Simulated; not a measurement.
# Thickness series of a Cd/SiC/TaN junction, part 4 of 7

Wanted: T(E), the conductance and its decay constant for Cd/SiC/TaN. The lower electrode is Cd hcp(0001), the upper one TaN rock salt(111); the barrier is SiC zinc blende(111) (whole bilayers). In the first transport cell, after relaxation, the nearest pair of electrode and barrier is Cd–C at 2.25 Å, along the normal, at the lower face and Ta–Si at 2.99 Å, at a slant, at the upper one. All share a net of side 3.097 Å, which strains the lower electrode by +2.2 %, the upper one by -0.9 % and the barrier by +0.0 %, against typed lattice constants near PBE's. The first steps treat the bulk electrodes alone.

PBE DFT, plane waves, PAW files (the session's first sound run).

So far, transmission at the Fermi level (a spin, zone mean): step 5 (the open system: T(E)) 0.0684. Also channels of the lower lead: step 5 0.743.

## Step 6: Conductance, atomic planes in the barrier 4, gap between the electrodes 7.81 Å

Level of this step: PBE DFT, plane waves, PAW files; ballistic transmission by layer matching between semi-infinite leads.

System of this step: Cd/SiC/TaN. The cell holds 30 atoms: 11 Cd, 2 C, 2 Si, 8 Ta and 7 N. Cell: a = 3.097 Å, b = 3.097 Å, c = 68.130 Å, α = 90.0°, β = 90.0°, γ = 120.0°. Regions: left electrode, 11 atoms (11 Cd); barrier, 4 atoms (2 C and 2 Si); right electrode, 15 atoms (8 Ta and 7 N). Vacuum lies along c.

The conductance needs T(E) within ten thermal energies of the Fermi level, on steps under 1.5 kT, and a finer mesh (30×30), since the current can rest on few wavevectors.

Contents of input.yaml:

```yaml
crystal:
  lattice:
    - [3.097, 0.0, 0.0]
    - [-1.5485, 2.6820806755, 0.0]
    - [0.0, 0.0, 68.1304911774]
  atoms:
    - { symbol: Cd, position: [0.33333333, 0.66666667, 0.102744012] }
    - { symbol: Cd, position: [0.0, 0.0, 0.1448818693] }
    - { symbol: Cd, position: [0.33333333, 0.66666667, 0.1870197266] }
    - { symbol: Cd, position: [0.0, 0.0, 0.229157584] }
    - { symbol: Cd, position: [0.33333333, 0.66666667, 0.2712954413] }
    - { symbol: Cd, position: [0.0, 0.0, 0.3134332986] }
    - { symbol: Cd, position: [0.33333333, 0.66666667, 0.355571156] }
    - { symbol: Cd, position: [0.0, 0.0, 0.3977090133] }
    - { symbol: Cd, position: [0.33333333, 0.66666667, 0.4398468706] }
    - { symbol: Cd, position: [0.0, 0.0, 0.481984728] }
    - { symbol: Cd, position: [0.33333333, 0.66666667, 0.5181826933] }
    - { symbol: C, position: [0.33333333, 0.66666667, 0.5512243817] }
    - { symbol: Si, position: [0.66666667, 0.33333333, 0.559215412] }
    - { symbol: C, position: [0.66666667, 0.33333333, 0.587603899] }
    - { symbol: Si, position: [0.0, 0.0, 0.5976379015] }
    - { symbol: Ta, position: [0.33333333, 0.66666667, 0.6327568789] }
    - { symbol: "N", position: [0.66666667, 0.33333333, 0.6513196622] }
    - { symbol: Ta, position: [0.0, 0.0, 0.6702378411] }
    - { symbol: "N", position: [0.33333333, 0.66666667, 0.68915602] }
    - { symbol: Ta, position: [0.66666667, 0.33333333, 0.7080741989] }
    - { symbol: "N", position: [0.0, 0.0, 0.7269923778] }
    - { symbol: Ta, position: [0.33333333, 0.66666667, 0.7459105567] }
    - { symbol: "N", position: [0.66666667, 0.33333333, 0.7648287356] }
    - { symbol: Ta, position: [0.0, 0.0, 0.7837469146] }
    - { symbol: "N", position: [0.33333333, 0.66666667, 0.8026650935] }
    - { symbol: Ta, position: [0.66666667, 0.33333333, 0.8215832724] }
    - { symbol: "N", position: [0.0, 0.0, 0.8405014513] }
    - { symbol: Ta, position: [0.33333333, 0.66666667, 0.8594196302] }
    - { symbol: "N", position: [0.66666667, 0.33333333, 0.8783378091] }
    - { symbol: Ta, position: [0.0, 0.0, 0.897255988] }
kpoints:
  mp_grid: { grid: [12, 12, 1] }
scf:
  occupations: { method: fermi_dirac, width: 0.1 }
  max_iter: 150
hamiltonian:
  xc: pbe
output:
  transmission:
    kmesh: [30, 30]
    e_range: [-0.26, 0.27]
    de: 0.0375
    leads: [[4, 6], [22, 24]]
```

On the command line:

```sh
$ dft run input.yaml --threads 4 --pin off --max-ram 10240MiB --backend cpu --events-out ev --progress --plain --runs-dir out
```

Numbers of over 12 decimals in the logs are rounded to 6 here.

The program printed:

```text
[...]
Crystal: 30 atoms, lattice volume = 565.919 Å³
Basis set: ecut = 420 eV, 10991 PW (Γ)
Bands: 225, of which v1, the nominal top of the filled ones, is band 188 counted from 1 (187 counted from 0)
Symmetry: 6 space group operations
[...]
k-points: 19 of 144 (time reversal used)
[...]
SCF iter   1: F=—  HF=-174729.876666 eV  |F-HF|=—  |Δ(HF+E_count)|=         —  Δρ=1.60e-2  dr2=8.69e2  ethr=1.77e-3  ⟨swp⟩=7.2  Hψ=16904  notcnv=0  defer=53
[...]
SCF iter  10: F=-174727.849346 eV  HF=-174727.849346 eV  |F-HF|=3.34e-8  |Δ(HF+E_count)|=   4.26e-8  Δρ=1.35e-6  dr2=3.92e-8  ethr=2.67e-11  ⟨swp⟩=13.9  Hψ=14454  notcnv=0
SCF 1 converged in 10 iterations: F = -174727.849346 eV  dr2 = 3.92e-8
[...]
transmission: 498 of 4914 steps passed
transmission: 984 of 4914 steps passed
[...]
transmission: 4914 of 4914 steps passed
SCF converged after 10 iterations
Free energy (F): -174727.849346 eV
[...]
Internal energy: -174727.442623 eV  (E = F + TS)
E sigma→0 (E₀):  -174727.645984 eV
Entropy (-TS):   -0.406723 eV (-13.557 meV/atom)
Fermi energy:    12.328729 eV
[...]
--- Band table (eV; the first three rows and the last of 19) ---
  k-point 0: bands = [... 184 lower, 11.0700, 11.1780, 11.3513, 11.3513, 11.4710, 11.6558, 11.6558, 11.8135, ... 33 higher]
  k-point 1: bands = [... 184 lower, 11.0721, 11.1306, 11.3479, 11.4428, 11.5125, 11.5914, 11.6834, 11.8189, ... 33 higher]
  k-point 2: bands = [... 184 lower, 11.2370, 11.2654, 11.4097, 11.5683, 11.7463, 11.8977, 12.0496, 12.1257, ... 33 higher]
  k-point 18: bands = [... 184 lower, 12.6185, 12.6338, 12.6711, 12.7747, 12.8087, 12.9414, 12.9589, 12.9818, ... 33 higher]
--- Transmission ---
  basis      : 73 plane waves across, 54 finite elements along
  points     : 91, standing for a mesh of 30 x 30
  filling    : by the input's occupations and mesh, since the crystals that have channels conduct as metals do. If one of these is a semiconductor, that mesh has misplaced its level
[...]
filled         : 52.6 meV over the level at which it is neutral
    channels       : 7.455556e-1 a spin
    conductance    : 7.0076e14 S/m² at 300 K; may be off by some 0.0 % by where its bands' edges are placed, 7.2 % from the k-mesh, 1.6 % from the distance to neutral
    slowest decay  : 0.0104 /Å at (0.3667, 0.2333)
[...]
filled         : 19.0 meV under the level at which it is neutral
    channels       : 1.786667e0 a spin
[...]
slowest decay  : 0.0330 /Å at (0.3333, 0.3333)
  junction   : crystal 0 to crystal 1, 19.92 to 50.69 Å
    transmission   : 1.782241e-1 a spin
    conductance    : 1.7336e14 S/m² at 300 K (1.6760e14 on every other point, 1.7675e14 on every other energy)
    error estimate : 2.0 % from the energy spacing and 1.7 % from band edges of the leads and from resonances (wavevectors taken as independent; lower de), 6.6 % from the k-mesh, 19.0 % from the steps of its leads' Hamiltonians or their offsets (lay more layers), 4.2 % from the distance to neutral
    resistance     : 4.7559e-3 Ω µm² beyond half of each lead's own
```

The job ended after 6.6 min (4 threads of Arm Neoverse N1, shared host; peak memory 3.6 GiB).

This step gave:

```yaml
free_energy: -174727.8493 eV
fermi_energy: 12.33 eV
transmission_at_the_fermi_level_a_spin_zone_mean: 0.1782
channels_of_the_lower_lead: 0.7456
channels_of_the_upper_lead: 1.787
potential_step_in_the_lower_lead: 23.1 meV
ballistic_conductance_of_the_lower_lead: 7.01e14 S/m²
potential_step_in_the_upper_lead: 13.6 meV
ballistic_conductance_of_the_upper_lead: 1.67e15 S/m²
junction_conductance: 1.73e14 S/m²
error_estimates_by_source_in_the_log_s_order: 2, 1.7, 6.6, 19, 4.2 %
resistance_area_product_beyond_the_leads: 0.004756 Ω um²
```

One spin. Transmission, zone mean against energy, zero at the Fermi level:

| energy (eV) | transmission, zone mean |
| --- | --- |
| -0.260 | 0.208 |
| -0.223 | 0.210 |
| -0.185 | 0.219 |
| -0.147 | 0.200 |
| -0.110 | 0.197 |
| -0.072 | 0.200 |
| -0.035 | 0.191 |
| 0.003 | 0.178 |
| 0.040 | 0.182 |
| 0.077 | 0.191 |
| 0.115 | 0.169 |
| 0.152 | 0.163 |
| 0.190 | 0.148 |
| 0.228 | 0.139 |
| 0.265 | 0.134 |

One spin. The open channels, zone mean by energy, zero at the Fermi level:

| energy (eV) | lower lead | upper lead |
| --- | --- | --- |
| -0.260 | 0.668 | 1.82 |
| -0.223 | 0.679 | 1.79 |
| -0.185 | 0.706 | 1.82 |
| -0.147 | 0.659 | 1.74 |
| -0.110 | 0.699 | 1.77 |
| -0.072 | 0.726 | 1.78 |
| -0.035 | 0.759 | 1.81 |
| 0.003 | 0.746 | 1.79 |
| 0.040 | 0.739 | 1.79 |
| 0.077 | 0.766 | 1.81 |
| 0.115 | 0.819 | 1.85 |
| 0.152 | 0.832 | 1.87 |
| 0.190 | 0.839 | 1.82 |
| 0.228 | 0.852 | 1.78 |
| 0.265 | 0.839 | 1.81 |

Transmission over k1 and k2. At 0.0025 eV from the Fermi level.

Ten even steps from '0' (0.000) to '9' (0.630), each cell a mean:
```
100051011101500011100232230021
000010000000010000010014150010
052000000000000001500004122000
110000013323311000010235101422
210000467655567530000222142412
220001589878888885200012230022
110001468878987787530001120001
010002458965665579753100010010
050001568975555557986520005011
101000588875554455688872001011
100000379865554445557896100000
111000037887555445557888500010
011040003678865555557986510013
002011000245896555556985420003
110001100013588778877886410000
222003221000368988988898520002
222525122100005787656787400001
122310133200000133333343100001
011221141100410000000000000015
000005050000000000000000000000
112003223101111001310010014000
111001223200011011100222211011
```
Columns: k1 (b1) from -0.5 to 0.467; rows upwards: k2 (b2) from -0.5 to 0.467.

G = 1.7e14 S/m² (1/G = 0.00577 Ω µm²). The largest error estimate is 19 %, from the leads' potential steps. In the worse lead the potential repeats within 23 meV, which the program lets pass, though it still puts 19 % of error on the junction's conductance through them. By hand, Landauer's formula with T at one energy: G = (e²/h) ΣT / A = 3.874e-5 S × 0.356 / 8.306 Å² = 1.7e14 S/m², with T summed over both spins. The printed value averages T over the Fermi window and is 1.0 times this.

## Step 7: Conductance, 32 atoms

System of this step: Cd/SiC/TaN. The cell holds 32 atoms: 11 Cd, 3 C, 3 Si, 8 Ta and 7 N. Its edges and angles: a = 3.097 Å, b = 3.097 Å, c = 70.657 Å, α = 90.0°, β = 90.0°, γ = 120.0°. Regions: left electrode, 11 atoms (11 Cd); barrier, 6 atoms (3 C and 3 Si); right electrode, 15 atoms (8 Ta and 7 N). Vacuum lies along c.

Barrier layers are added or taken out in the middle, and the relaxed faces stay.

Contents of input.yaml:

```yaml
crystal:
  lattice:
    - [3.097, 0.0, 0.0]
    - [-1.5485, 2.6820806755, 0.0]
    - [0.0, 0.0, 70.6569547756]
  atoms:
    - { symbol: Cd, position: [0.33333333, 0.66666667, 0.0990702192] }
    - { symbol: Cd, position: [0.0, 0.0, 0.1397013634] }
    - { symbol: Cd, position: [0.33333333, 0.66666667, 0.1803325076] }
    - { symbol: Cd, position: [0.0, 0.0, 0.2209636518] }
    - { symbol: Cd, position: [0.33333333, 0.66666667, 0.261594796] }
    - { symbol: Cd, position: [0.0, 0.0, 0.3022259402] }
    - { symbol: Cd, position: [0.33333333, 0.66666667, 0.3428570844] }
    - { symbol: Cd, position: [0.0, 0.0, 0.3834882286] }
    - { symbol: Cd, position: [0.33333333, 0.66666667, 0.4241193727] }
    - { symbol: Cd, position: [0.0, 0.0, 0.4647505169] }
    - { symbol: Cd, position: [0.33333333, 0.66666667, 0.4996541604] }
    - { symbol: C, position: [0.33333333, 0.66666667, 0.5315143852] }
    - { symbol: Si, position: [0.66666667, 0.33333333, 0.5392196821] }
    - { symbol: C, position: [0.66666667, 0.33333333, 0.5665930889] }
    - { symbol: Si, position: [0.0, 0.0, 0.5751862672] }
    - { symbol: C, position: [0.0, 0.0, 0.6023498464] }
    - { symbol: Si, position: [0.33333333, 0.66666667, 0.6120250655] }
    - { symbol: Ta, position: [0.66666667, 0.33333333, 0.6458883022] }
    - { symbol: "N", position: [0.0, 0.0, 0.6637873404] }
    - { symbol: Ta, position: [0.33333333, 0.66666667, 0.6820290666] }
    - { symbol: "N", position: [0.66666667, 0.33333333, 0.7002707928] }
    - { symbol: Ta, position: [0.0, 0.0, 0.718512519] }
    - { symbol: "N", position: [0.33333333, 0.66666667, 0.7367542452] }
    - { symbol: Ta, position: [0.66666667, 0.33333333, 0.7549959713] }
    - { symbol: "N", position: [0.0, 0.0, 0.7732376975] }
    - { symbol: Ta, position: [0.33333333, 0.66666667, 0.7914794237] }
    - { symbol: "N", position: [0.66666667, 0.33333333, 0.8097211499] }
    - { symbol: Ta, position: [0.0, 0.0, 0.8279628761] }
    - { symbol: "N", position: [0.33333333, 0.66666667, 0.8462046022] }
    - { symbol: Ta, position: [0.66666667, 0.33333333, 0.8644463284] }
    - { symbol: "N", position: [0.0, 0.0, 0.8826880546] }
    - { symbol: Ta, position: [0.33333333, 0.66666667, 0.9009297808] }
kpoints:
  mp_grid: { grid: [12, 12, 1] }
scf:
  occupations: { method: fermi_dirac, width: 0.1 }
  max_iter: 150
hamiltonian:
  xc: pbe
output:
  transmission:
    kmesh: [30, 30]
    e_range: [-0.26, 0.27]
    de: 0.0375
    leads: [[4, 6], [24, 26]]
```

The program printed:

```text
[...]
Crystal: 32 atoms, lattice volume = 586.905 Å³
Basis set: ecut = 420 eV, 11421 PW (Γ)
Bands: 230, of which v1, the nominal top of the filled ones, is band 192 counted from 1 (191 counted from 0)
Symmetry: 6 space group operations
[...]
k-points: 19 of 144 (time reversal used)
[...]
SCF iter   1: F=—  HF=-175616.959355 eV  |F-HF|=—  |Δ(HF+E_count)|=         —  Δρ=1.54e-2  dr2=9.15e2  ethr=1.77e-3  ⟨swp⟩=7.1  Hψ=17601  notcnv=0  defer=72
[...]
SCF iter  10: F=-175614.951647 eV  HF=-175614.951647 eV  |F-HF|=7.08e-8  |Δ(HF+E_count)|=   3.59e-8  Δρ=1.53e-6  dr2=7.83e-8  ethr=2.61e-11  ⟨swp⟩=14.5  Hψ=15188  notcnv=0
SCF 1 converged in 10 iterations: F = -175614.951647 eV  dr2 = 7.83e-8
[...]
transmission: 525 of 5187 steps passed
transmission: 1038 of 5187 steps passed
[...]
transmission: 5187 of 5187 steps passed
SCF converged after 10 iterations
Free energy (F): -175614.951647 eV
[...]
Internal energy: -175614.540550 eV  (E = F + TS)
E sigma→0 (E₀):  -175614.746099 eV
Entropy (-TS):   -0.411097 eV (-12.847 meV/atom)
Fermi energy:    12.227796 eV
[...]
--- Band table (eV; the first three rows and the last of 19) ---
  k-point 0: bands = [... 188 lower, 11.2247, 11.2247, 11.2948, 11.2948, 11.4018, 11.7057, 11.7057, 11.7399, ... 34 higher]
  k-point 1: bands = [... 188 lower, 11.1180, 11.1483, 11.2786, 11.4316, 11.4545, 11.6002, 11.6286, 11.7351, ... 34 higher]
  k-point 2: bands = [... 188 lower, 11.1514, 11.3708, 11.3711, 11.4701, 11.6574, 11.8169, 11.9516, 12.0390, ... 34 higher]
  k-point 18: bands = [... 188 lower, 12.5302, 12.5309, 12.5666, 12.6661, 12.7026, 12.8445, 12.8717, 12.8761, ... 34 higher]
--- Transmission ---
  basis      : 73 plane waves across, 57 finite elements along
  points     : 91, standing for a mesh of 30 x 30
[...]
filled         : 50.8 meV over the level at which it is neutral
    channels       : 7.455556e-1 a spin
[...]
slowest decay  : 0.0079 /Å at (0.3667, 0.2333)
[...]
filled         : 18.8 meV under the level at which it is neutral
    channels       : 1.786667e0 a spin
[...]
slowest decay  : 0.0331 /Å at (0.3333, 0.3333)
  junction   : crystal 0 to crystal 1, 19.92 to 53.21 Å
    transmission   : 8.845273e-2 a spin
[...]
resistance     : 1.1835e-2 Ω µm² beyond half of each lead's own
```

Wall time 7.1 min (4 threads); peak memory 3.8 GiB; 26 min of CPU time.

Numbers from this step:

- free energy: -175614.9516 eV
- Fermi energy: 12.23 eV
- transmission at the Fermi level (a spin, zone mean): 0.08845
- potential step in the lower lead: 23.7 meV
- potential step in the upper lead: 13.7 meV
- junction conductance: 7.78e13 S/m²
- error estimates by source, in the log's order: 2.7, 10, 16.8, 34.8, 2.9 %
- resistance-area product beyond the leads: 0.01184 Ω um²

One spin. The transmission, zone mean by energy, zero at the Fermi level:

| energy (eV) | transmission, zone mean |
| --- | --- |
| -0.260 | 0.102 |
| -0.223 | 0.0948 |
| -0.185 | 0.0868 |
| -0.147 | 0.0795 |
| -0.110 | 0.0801 |
| -0.072 | 0.0767 |
| -0.035 | 0.0864 |
| 0.003 | 0.0885 |
| 0.040 | 0.0840 |
| 0.077 | 0.0585 |
| 0.115 | 0.0464 |
| 0.152 | 0.0491 |
| 0.190 | 0.0420 |
| 0.228 | 0.0351 |
| 0.265 | 0.0339 |

One spin. Open channels, zone mean against energy, zero at the Fermi level:

| energy (eV) | lower lead | upper lead |
| --- | --- | --- |
| -0.260 | 0.668 | 1.82 |
| -0.223 | 0.679 | 1.79 |
| -0.185 | 0.706 | 1.83 |
| -0.147 | 0.659 | 1.74 |
| -0.110 | 0.699 | 1.77 |
| -0.072 | 0.726 | 1.78 |
| -0.035 | 0.759 | 1.81 |
| 0.003 | 0.746 | 1.79 |
| 0.040 | 0.739 | 1.79 |
| 0.077 | 0.766 | 1.81 |
| 0.115 | 0.819 | 1.85 |
| 0.152 | 0.832 | 1.87 |
| 0.190 | 0.846 | 1.80 |
| 0.228 | 0.852 | 1.78 |
| 0.265 | 0.852 | 1.81 |

Transmission over k1 and k2. At 0.0025 eV from the Fermi level.

Ten even steps from '0' (0.000) to '9' (0.613), each cell a mean:
```
454090000000634352200000000022
121350000000050231000000010000
068100000000000108600001000000
000000000000000000000000000010
000000001111110000000000000000
000000011223322110000000010010
000000112333443222100000000000
000000112332333233210000010010
062000013432233233431100008022
327000012333332233333200006043
450400002232232223223210000415
444130001233333223323321000044
122090000123433333334421000054
001010000011343233323431100002
000000000000123234433321100000
000000000000011223332221000000
000001000000000011111110000000
000000000000000000000000000000
000000010000570000000000000075
000001010000012402000000002421
321000000000225236300000009125
442000000000024452200000012034
```
Columns: k1 (b1) from -0.5 to 0.467; rows upwards: k2 (b2) from -0.5 to 0.467.

G = 7.8e13 S/m² (1/G = 0.0128 Ω µm²), 0.45 times the step before of this kind. The largest error estimate is 35 %, from the leads' potential steps. In the worse lead the potential repeats within 24 meV, which the program lets pass, though it still puts 35 % of error on the junction's conductance through them.

[end of part 4 of 7]

[Logs are printed without paths, hosts, clocks, repeated set-up lines and the standing remarks that a program may print on its own settings, such as how far it seeks lower states.]

[Hosts, paths, dates, database ids (printed as entryN), source tags and the programs' standing remarks are cut or masked in the printed files.]
